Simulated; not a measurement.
**Simulated STM of Y2CF2 MXene, 2 layers, AB**

What would an STM show on Y2CF2 MXene, 2 layers, AB at several biases?

Program: an electronic-structure code. Level of theory: plane-wave DFT, r2SCAN-D4, built-in PAW, in the first sound run; inputs show where later runs differ. Results are calculated unless marked as measured.

Most raw output is cut from this account.

## (1) Set-up

The cell holds 10 atoms: 4 F, 4 Y and 2 C. Its edges and angles: a = 3.478 Å, b = 3.478 Å, c = 56.010 Å, α = 90.0°, β = 90.0°, γ = 120.0°. Vacuum lies along c.

Structure file:

```xyz
10
Lattice="3.4778 0.0000 0.0000 -1.7389 3.0118 0.0000 0.0000 0.0000 56.0097" Properties=species:S:1:pos:R:3
F     0.0000    2.0079   21.7500
Y     1.7389    1.0039   22.8302
C     0.0000    0.0000   24.2024
Y     0.0000    2.0079   25.5746
F     1.7389    1.0039   26.6548
F     1.7389    1.0039   29.3548
Y     0.0000    0.0000   30.4350
C     0.0000    2.0079   31.8072
Y     1.7389    1.0039   33.1795
F     0.0000    0.0000   34.2597
```

## (2) Relaxation

The starting cell is a guess, so the in-plane lattice and the atoms are relaxed first, with the slab cut off from its images along the normal.

Input file input.yaml:

```yaml
crystal:
  lattice:
    - [3.47776, 0.0, 0.0]
    - [-1.73888, 3.0118285083, 0.0]
    - [0.0, 0.0, 56.0096574198]
  atoms:
    - { symbol: F, position: [0.3333333333, 0.6666666667, 0.3883258888] }
    - { symbol: "Y", position: [0.6666666667, 0.3333333333, 0.4076115435] }
    - { symbol: C, position: [0.0, 0.0, 0.4321114513] }
    - { symbol: "Y", position: [0.3333333333, 0.6666666667, 0.4566113591] }
    - { symbol: F, position: [0.6666666667, 0.3333333333, 0.4758970138] }
    - { symbol: F, position: [0.6666666667, 0.3333333333, 0.5241029862] }
    - { symbol: "Y", position: [0.0, 0.0, 0.5433886409] }
    - { symbol: C, position: [0.3333333333, 0.6666666667, 0.5678885487] }
    - { symbol: "Y", position: [0.6666666667, 0.3333333333, 0.5923884565] }
    - { symbol: F, position: [0.0, 0.0, 0.6116741112] }
  periodic: [true, true, false]
kpoints:
  mp_grid: { grid: [9, 9, 1] }
hamiltonian:
  xc: r2scan
  dispersion: d4
scf:
  occupations: { method: fermi_dirac, width: 0.05 }
  convergence: { dr2_threshold: 1.0e-09 }
relax:
  f_tol: 0.015
  max_steps: 90
  cell: {}
output:
  write_potential: true
  write_density: true
  volumetric_format: npy
```

Run with:

```bash
$ dft run input.yaml --threads 4 --pin off --max-ram 6144MiB --backend cpu --events-out ev --progress --plain --runs-dir out
```

Wall time 2 min (4 threads of Arm Neoverse V2, shared host); peak memory 2.6 GiB.

The steps of the relaxation:

| step | energy less that of the first step (eV) | largest force component (eV/Å) | volume (Å³) |
| --- | --- | --- | --- |
| 1 | 0.0000 | 0.8822 | 586.67 |
| 2 | -0.3312 | 0.0978 | 625.49 |
| 3 | -0.3320 | 0.3884 | 610.86 |
| 4 | -0.3596 | 0.1382 | 614.21 |
| 5 | -0.3626 | 0.0331 | 614.25 |
| 6 | -0.3629 | 0.0111 | 614.51 |
| 7* | -0.3668 | 0.0105 | 614.51 |

Relaxation steps marked * repeat the geometry before them on a plane-wave basis chosen anew for their cell, so energy and pressure can jump there. Relaxation step 3 was tried and not accepted.

The run keeps the 12 symmetry operations that it works with, so distortions that break them were not tested.

| cell as run | before | after | change |
| --- | --- | --- | --- |
| a (Å) | 3.478 | 3.559 | +2.3 % |
| b (Å) | 3.478 | 3.559 | +2.3 % |

The atoms that moved most (Å, along periodic axes as changes of fractional coordinates times the final cell, across vacuum about the mean position):

| atom | dx | dy | dz | length |
| --- | --- | --- | --- | --- |
| F1 | 0.000 | 0.000 | -0.344 | 0.344 |
| F10 | 0.000 | 0.000 | 0.344 | 0.344 |
| Y4 | 0.000 | 0.000 | -0.271 | 0.271 |
| Y7 | 0.000 | 0.000 | 0.271 | 0.271 |
| C8 | 0.000 | 0.000 | 0.270 | 0.270 |
| C3 | 0.000 | 0.000 | -0.270 | 0.270 |
| Y9 | 0.000 | 0.000 | 0.268 | 0.268 |
| Y2 | 0.000 | 0.000 | -0.268 | 0.268 |

Final coordinates:

```xyz
10
Lattice="3.5593 0.0000 0.0000 -1.7797 3.0825 0.0000 0.0000 0.0000 56.0097" Properties=species:S:1:pos:R:3
F     0.0000    2.0550   21.4062
Y     1.7797    1.0275   22.5620
C     0.0000    0.0000   23.9327
Y     0.0000    2.0550   25.3032
F     1.7797    1.0275   26.4551
F     1.7797    1.0275   29.5546
Y     0.0000    0.0000   30.7065
C     0.0000    2.0550   32.0770
Y     1.7797    1.0275   33.4476
F     0.0000    0.0000   34.6035
```

The lattice constant a goes from 3.478 to 3.559 Å.

## (3) Images and spectra

This step: plane-wave DFT, r2SCAN-D4, built-in PAW; Tersoff-Hamann images.

In the Tersoff-Hamann model the current follows the density of the states between the Fermi level and the bias, at the tip's place. That density is a faint tail, so the mesh is dense, empty bands are added and converged tightly, and narrow windows give the spectrum.

The cell differs from the one that the last finished run ended in (c 56.010 → 30.197 Å).

Input file input.yaml:

```yaml
crystal:
  lattice:
    - [3.5593135031, 0.0, 0.0]
    - [-1.7796567516, 3.0824559138, 0.0]
    - [0.0, 0.0, 30.1972645959]
  atoms:
    - { symbol: F, position: [0.3333333333, 0.6666666667, 0.2814824493] }
    - { symbol: "Y", position: [0.6666666667, 0.3333333333, 0.3197580987] }
    - { symbol: C, position: [0.0, 0.0, 0.3651477571] }
    - { symbol: "Y", position: [0.3333333333, 0.6666666667, 0.4105339619] }
    - { symbol: F, position: [0.6666666667, 0.3333333333, 0.4486795415] }
    - { symbol: F, position: [0.6666666667, 0.3333333333, 0.5513204585] }
    - { symbol: "Y", position: [0.0, 0.0, 0.5894660381] }
    - { symbol: C, position: [0.3333333333, 0.6666666667, 0.6348522429] }
    - { symbol: "Y", position: [0.6666666667, 0.3333333333, 0.6802419013] }
    - { symbol: F, position: [0.0, 0.0, 0.7185175507] }
kpoints:
  mp_grid: { grid: [18, 18, 1] }
hamiltonian:
  xc: r2scan
  dispersion: d4
scf:
  occupations: { method: fermi_dirac, width: 0.05 }
  convergence: { dr2_threshold: 1.0e-09 }
  n_extra_bands: 18
efield:
  axis: 3
  dipole_correction: true
  ramp_position: 0.97
  ramp_width: 0.06
output:
  band_densities:
    - { e_range: [-1.0, 0] }
    - { e_range: [-1.5, 0] }
    - { e_range: [-2.5, 0] }
    - { e_range: [0, 1.0] }
    - { e_range: [0, 1.5] }
    - { e_range: [0, 2.5] }
    - { e_range: [-3.0, -2.8] }
    - { e_range: [-2.8, -2.6] }
    - { e_range: [-2.6, -2.4] }
    - { e_range: [-2.4, -2.2] }
    - { e_range: [-2.2, -2.0] }
    - { e_range: [-2.0, -1.8] }
    - { e_range: [-1.8, -1.6] }
    - { e_range: [-1.6, -1.4] }
    - { e_range: [-1.4, -1.2] }
    - { e_range: [-1.2, -1.0] }
    - { e_range: [-1.0, -0.8] }
    - { e_range: [-0.8, -0.6] }
    - { e_range: [-0.6, -0.4] }
    - { e_range: [-0.4, -0.2] }
    - { e_range: [-0.2, 0.0] }
    - { e_range: [0.0, 0.2] }
    - { e_range: [0.2, 0.4] }
    - { e_range: [0.4, 0.6] }
    - { e_range: [0.6, 0.8] }
    - { e_range: [0.8, 1.0] }
    - { e_range: [1.0, 1.2] }
    - { e_range: [1.2, 1.4] }
    - { e_range: [1.4, 1.6] }
    - { e_range: [1.6, 1.8] }
    - { e_range: [1.8, 2.0] }
    - { e_range: [2.0, 2.2] }
    - { e_range: [2.2, 2.4] }
    - { e_range: [2.4, 2.6] }
    - { e_range: [2.6, 2.8] }
    - { e_range: [2.8, 3.0] }
  band_residual_tolerance: 0.0001
  dos: { projected: true, e_range: [-5, 4] }
  write_potential: true
  write_density: true
  volumetric_format: npy
basis:
  ecutwfc: "600 eV"
```

Wall time 75 s (4 threads); peak memory 2.4 GiB; 4.9 min of CPU time.

This step gave:

```yaml
dipole_along_the_normal: 1.48e-5 e·Å
decay_constant_at_minus_1_v: 1.097 Å⁻¹
decay_constant_at_minus_1p5_v: 1.157 Å⁻¹
decay_constant_at_minus_2p5_v: 1.231 Å⁻¹
decay_constant_at_plus_1_v: 1.328 Å⁻¹
decay_constant_at_plus_1p5_v: 1.192 Å⁻¹
```

Tip height over the top atom over a1 and a2. Constant current at the density 1.789e-06 e/Å^3, sample bias -1.5 V.

Values in Å, 12 rows by 16 columns, each cell a mean:
```
2.953 2.958 2.967 2.978 2.988 2.998 3.004 3.008 3.007 3.002 2.994 2.984 2.973 2.963 2.956 2.951
2.963 2.969 2.976 2.984 2.991 2.997 3.001 3.001 2.999 2.994 2.986 2.979 2.971 2.965 2.961 2.960
2.979 2.983 2.987 2.991 2.995 2.997 2.998 2.997 2.995 2.991 2.987 2.983 2.980 2.977 2.976 2.977
2.994 2.995 2.996 2.996 2.997 2.997 2.997 2.997 2.996 2.996 2.995 2.995 2.995 2.995 2.995 2.994
3.007 3.004 3.001 2.998 2.997 2.997 2.998 3.000 3.003 3.007 3.010 3.013 3.014 3.014 3.013 3.011
3.012 3.006 3.001 2.997 2.996 2.997 3.001 3.007 3.013 3.020 3.025 3.029 3.030 3.029 3.025 3.019
3.010 3.001 2.995 2.992 2.993 2.998 3.005 3.014 3.025 3.033 3.039 3.042 3.041 3.037 3.029 3.020
3.001 2.992 2.986 2.986 2.990 2.998 3.009 3.021 3.033 3.041 3.046 3.046 3.043 3.035 3.025 3.013
2.986 2.978 2.976 2.979 2.987 2.999 3.012 3.025 3.037 3.043 3.045 3.043 3.035 3.024 3.011 2.998
2.970 2.965 2.967 2.974 2.985 2.999 3.013 3.026 3.035 3.039 3.038 3.032 3.022 3.008 2.994 2.980
2.956 2.955 2.961 2.971 2.985 2.999 3.012 3.022 3.028 3.029 3.024 3.015 3.003 2.988 2.974 2.963
2.950 2.953 2.961 2.973 2.986 2.998 3.009 3.016 3.018 3.016 3.009 2.998 2.985 2.973 2.961 2.952
```
Columns: a1 from 0 to 0.967; rows upwards: a2 from 0 to 0.967.

Tip height over the top atom over a1 and a2. Constant current at the density 1.752e-08 e/Å^3, sample bias -1.5 V.

Values in Å, 12 rows by 16 columns, each cell a mean:
```
4.990 4.992 4.994 4.996 4.999 5.001 5.002 5.003 5.003 5.002 5.000 4.997 4.995 4.993 4.991 4.990
4.993 4.994 4.996 4.998 5.000 5.002 5.003 5.003 5.003 5.001 4.999 4.997 4.995 4.993 4.992 4.992
4.996 4.997 4.999 5.001 5.002 5.003 5.004 5.003 5.003 5.001 4.999 4.997 4.996 4.995 4.995 4.995
4.999 5.001 5.002 5.003 5.003 5.004 5.004 5.003 5.003 5.001 5.000 4.999 4.998 4.998 4.998 4.998
5.002 5.003 5.003 5.003 5.004 5.004 5.004 5.003 5.003 5.002 5.002 5.001 5.001 5.001 5.001 5.002
5.003 5.003 5.003 5.003 5.003 5.003 5.003 5.003 5.003 5.003 5.003 5.003 5.003 5.003 5.003 5.003
5.003 5.002 5.001 5.001 5.001 5.002 5.002 5.003 5.004 5.004 5.005 5.005 5.005 5.005 5.004 5.003
5.000 5.000 4.999 4.999 4.999 5.000 5.002 5.003 5.004 5.005 5.006 5.006 5.006 5.005 5.003 5.002
4.997 4.996 4.996 4.996 4.997 4.999 5.001 5.003 5.004 5.005 5.006 5.005 5.004 5.002 5.001 4.999
4.994 4.993 4.994 4.995 4.996 4.999 5.001 5.003 5.004 5.005 5.005 5.004 5.002 5.000 4.997 4.995
4.991 4.991 4.992 4.994 4.996 4.999 5.001 5.003 5.004 5.004 5.003 5.001 4.999 4.997 4.995 4.993
4.990 4.990 4.992 4.994 4.997 4.999 5.002 5.003 5.003 5.003 5.002 4.999 4.997 4.994 4.992 4.990
```
Columns: a1 from 0 to 0.967; rows upwards: a2 from 0 to 0.967.

Tip height over the top atom over a1 and a2. Constant current at the density 3.575e-09 e/Å^3, sample bias -1 V.

Values in Å, 12 rows by 16 columns, each cell a mean:
```
4.991 4.993 4.995 4.997 5.000 5.002 5.003 5.004 5.003 5.003 5.001 4.998 4.996 4.994 4.992 4.991
4.994 4.996 4.998 5.000 5.002 5.004 5.005 5.005 5.004 5.003 5.001 4.998 4.996 4.994 4.993 4.993
4.996 4.998 5.001 5.003 5.005 5.006 5.007 5.006 5.005 5.003 5.001 4.998 4.996 4.995 4.995 4.995
5.000 5.002 5.003 5.005 5.006 5.007 5.007 5.006 5.005 5.003 5.001 4.999 4.998 4.997 4.997 4.998
5.002 5.004 5.005 5.006 5.007 5.007 5.007 5.005 5.004 5.003 5.001 5.000 4.999 4.999 5.000 5.001
5.003 5.004 5.005 5.006 5.006 5.006 5.005 5.004 5.003 5.002 5.001 5.001 5.000 5.000 5.001 5.002
5.003 5.003 5.003 5.003 5.003 5.003 5.003 5.002 5.002 5.002 5.001 5.001 5.001 5.001 5.002 5.002
5.001 5.001 5.001 5.001 5.001 5.001 5.001 5.001 5.001 5.001 5.001 5.001 5.001 5.001 5.001 5.001
4.998 4.997 4.997 4.997 4.998 4.999 4.999 5.000 5.001 5.001 5.001 5.001 5.001 5.000 4.999 4.999
4.995 4.995 4.995 4.995 4.996 4.998 4.999 5.000 5.001 5.001 5.001 5.001 5.000 4.998 4.997 4.996
4.992 4.992 4.993 4.994 4.996 4.998 5.000 5.001 5.002 5.002 5.001 5.000 4.998 4.996 4.995 4.993
4.991 4.991 4.993 4.995 4.997 4.999 5.001 5.002 5.002 5.002 5.001 4.999 4.997 4.995 4.993 4.991
```
Columns: a1 from 0 to 0.967; rows upwards: a2 from 0 to 0.967.

Tip height over the top atom over a1 and a2. Constant current at the density 4.769e-08 e/Å^3, sample bias -2.5 V.

Ten even steps from '_' (4.992 Å) to '@' (5.013 Å), each cell a mean:
```
@@@@@@%%####**++====--::..........::::--====++**##%%@@@@@@@@
@@@@%%%%##**++====--::::..........::::--==++**####%%@@@@@@@@
%%%%####**++==----::......____....::::--==++**####%%%%@@@@@@
####**++++==--::::....________....::::--==++****######%%%%##
****++====--::::..______________..::::--==++++****##########
++====--::::....________________..::::--====++++**********++
==----::::..__________________....::::--====++++++++++++++==
----::::....__________________....::::------==============--
::......______________________......::::------------------::
......______________________........::::::::::::::::::::::::
............________..................::::::::::::::::::....
....::::::::::::::::::::....................................
::::::::::::::::::::::::::::..............................::
::--------------------::::::::........................::::::
====================------::::::................::::::------
++++++++++++++++++++====--::::::..............::::::----====
****########****++++====----::::............::::----====++++
##############****++++==----::::..........::::----==++****##
%%%%%%%%%%%%####**++++==--::::..........::::--====++****####
@@@@@@@@@@%%####**++====--::::........::::--====++**##%%%%@@
@@@@@@@@@@%%##**++++==----::........::::--====++**####%%@@@@
@@@@@@@@%%%%##**++==--::::::........::::--==++**####%%@@@@@@
```
Columns: a1 from 0 to 0.967; rows upwards: a2 from 0 to 0.967.

Density over a1 and a2. Constant height 5 Å over the top atom, sample bias -1.5 V.

Ten even steps from '_' (1.71 × 1e-8 e/Å³) to '@' (1.78 × 1e-8 e/Å³), each cell a mean:
```
______....::--==++++**####%%%%%%######**++====--::....______
____....::--====++**######%%%%%%####****++==--::::....______
....::::--====++****####%%%%%%######**++++==--::::......__..
::::----==++++**######%%%%%%%%####****++====----::::......::
----====++****####%%%%%%%%%%%%####****++++====----::::::::--
==++++++****####%%%%%%%%%%%%%%####****++++++====----------==
++******######%%%%%%%%%%%%%%%%######******++++++========++++
**########%%%%%%%%%%%%%%%%%%%%########**********++++++******
######%%%%%%%%%%%%%%%%%%%%%%%%%%############################
%%%%%%%%%%%%%%%%%%%%%%%%%%%%%%%%%%%%##%%####################
%%%%%%%%%%############%%%%%%%%%%%%%%%%%%%%%%%%%%%%%%%%%%%%%%
%%##########################%%%%%%%%@@@@@@@@@@@@@@@@%%%%%%%%
######**************########%%%%%%@@@@@@@@@@@@@@@@@@%%%%%%##
********++++++++********####%%%%@@@@@@@@@@@@@@@@@@@@%%%%####
++++++========++++++****####%%%%@@@@@@@@@@@@@@@@@@%%%%##****
======------======++++**####%%%%@@@@@@@@@@@@@@%%%%####**++++
------::::------====++****##%%%%@@@@@@@@@@@@%%%%##****++====
::::::..::::::----==++****##%%%%@@@@@@@@@@%%%%##**++++==----
............::----==++**####%%%%%%@@@@%%%%####**++====--::::
________....::----==++**####%%%%%%%%%%%%##****++==--::::....
________....::--====++**####%%%%%%%%%%####**++==--::::..____
________..::::--==++****####%%%%%%%%####**++==----::..______
```
Columns: a1 from 0 to 0.967; rows upwards: a2 from 0 to 0.967.

Table of local density of states 4 A over the top atom by energy, zero at the Fermi level of the run, which the smearing sets inside the gap; values in e/(Å³ eV):

| energy (eV) | mean over the cell | over F (atom 10) | over Y (atom 9) | over C (atom 8) |
| --- | --- | --- | --- | --- |
| -2.90 | 0 | 0 | 0 | 0 |
| -2.70 | 0 | 0 | 0 | 0 |
| -2.30 | 1.8e-7 | 2.3e-7 | 1.5e-7 | 1.5e-7 |
| -2.10 | 6.5e-7 | 7.5e-7 | 6.1e-7 | 5.9e-7 |
| -1.70 | 2.4e-7 | 2.8e-7 | 2.3e-7 | 2.2e-7 |
| -1.50 | 2.9e-7 | 2.9e-7 | 2.9e-7 | 2.8e-7 |
| -1.10 | 2.3e-7 | 2.1e-7 | 2.4e-7 | 2.4e-7 |
| -0.90 | 1.6e-7 | 1.5e-7 | 1.6e-7 | 1.6e-7 |
| -0.50 | 0 | 0 | 0 | 0 |
| -0.30 | 0 | 0 | 0 | 0 |
| -0.10 | 0 | 0 | 0 | 0 |
| 0.30 | 0 | 0 | 0 | 0 |
| 0.50 | 0 | 0 | 0 | 0 |
| 0.90 | 5.3e-8 | 7.1e-9 | 1.5e-7 | 1.8e-8 |
| 1.10 | 7.2e-8 | 1.5e-8 | 1.9e-7 | 2.4e-8 |
| 1.50 | 2.6e-7 | 1.8e-7 | 3.7e-7 | 2.4e-7 |
| 1.70 | 4.5e-7 | 3.6e-7 | 5.5e-7 | 4.7e-7 |
| 2.10 | 5.6e-6 | 5.3e-6 | 5.7e-6 | 5.9e-6 |
| 2.30 | 6.0e-5 | 5.9e-5 | 6.0e-5 | 6.1e-5 |
| 2.70 | 0.00105 | 0.00104 | 0.00105 | 0.00105 |
| 2.90 | 0.00182 | 0.00180 | 0.00183 | 0.00182 |

States from -1 to 0 eV. Planar mean of the window's density against height over the top atom:

| height over the top atom (Å) | planar mean of the window's density (e/Å³) |
| --- | --- |
| 1.50 | 1.0e-5 |
| 1.75 | 5.2e-6 |
| 2.00 | 2.8e-6 |
| 2.25 | 1.6e-6 |
| 2.50 | 8.8e-7 |
| 2.75 | 5.0e-7 |
| 3.00 | 2.9e-7 |
| 3.25 | 1.7e-7 |
| 3.50 | 9.6e-8 |
| 3.75 | 5.5e-8 |
| 4.00 | 3.2e-8 |
| 4.25 | 1.9e-8 |
| 4.50 | 1.1e-8 |
| 4.75 | 6.2e-9 |
| 5.00 | 3.6e-9 |
| 5.25 | 2.1e-9 |
| 5.50 | 1.2e-9 |
| 5.75 | 6.9e-10 |
| 6.00 | 4.0e-10 |
| 6.25 | 2.3e-10 |
| 6.50 | 1.3e-10 |
| 6.75 | 7.7e-11 |
| 7.00 | 4.4e-11 |

Projected DOS per atom over height of the atomic layer and energy from the Fermi level. Layers: F Y C Y F F Y C Y F from below.

Ten even steps from '0' (0.00 states/eV) to '9' (3.22 states/eV), each cell a mean:
```
0303003030
0303003030
0303003030
0202002020
0102002010
0101001010
0101001010
0101001010
0000000000
0000000000
0000000000
0020000200
0151001510
0393003930
0252002520
0121001210
0000000000
0000000000
0000000000
0000000000
0000000000
0000000000
```
Columns: height of the atomic layer (Å) from 8.5 to 21.7 (not evenly spaced); rows upwards: energy from the Fermi level (eV) from -4.97 to 3.92.

Band density in the ca plane at fractional y = 0.667, with atoms of F and Y and C within 0.2 Å of it.

Values in units of 1e-2 Å⁻³, 5 rows by 16 columns, each cell a mean:
```
0.0 0.0 0.0 0.0 0.0 0.0 0.1 0.7 4.4 3.2 0.4 0.0 0.0 0.0 0.1 0.6
0.0 0.0 0.0 0.0 0.0 0.0 0.1 0.6 3.1 2.7 0.5 0.1 0.0 0.0 0.1 0.5
0.0 0.0 0.0 0.0 0.0 0.0 0.5 0.1 0.7 1.1 1.5 0.2 0.0 0.0 0.0 0.2
0.0 0.0 0.0 0.0 0.0 0.0 0.8 0.1 0.3 0.5 1.2 0.1 0.0 0.0 0.0 0.1
0.0 0.0 0.0 0.0 0.0 0.0 0.1 0.4 2.0 2.1 0.9 0.1 0.0 0.0 0.0 0.4
```
Columns run along c (16.0 Å, from fractional 0.08 to 0.61 of the cell), rows up along a (3.6 Å). Atoms in or near the plane, at fractional coordinates: F at (0.28, 0.33), Y at (0.41, 0.33).

[end of part 1 of 2]

[Logs are printed without paths, hosts, clocks, repeated set-up lines and the standing remarks that a program may print on its own settings, such as how far it seeks lower states.]

[Hosts, paths, dates, database ids (printed as entryN), source tags and the programs' standing remarks are cut or masked in the printed files.]
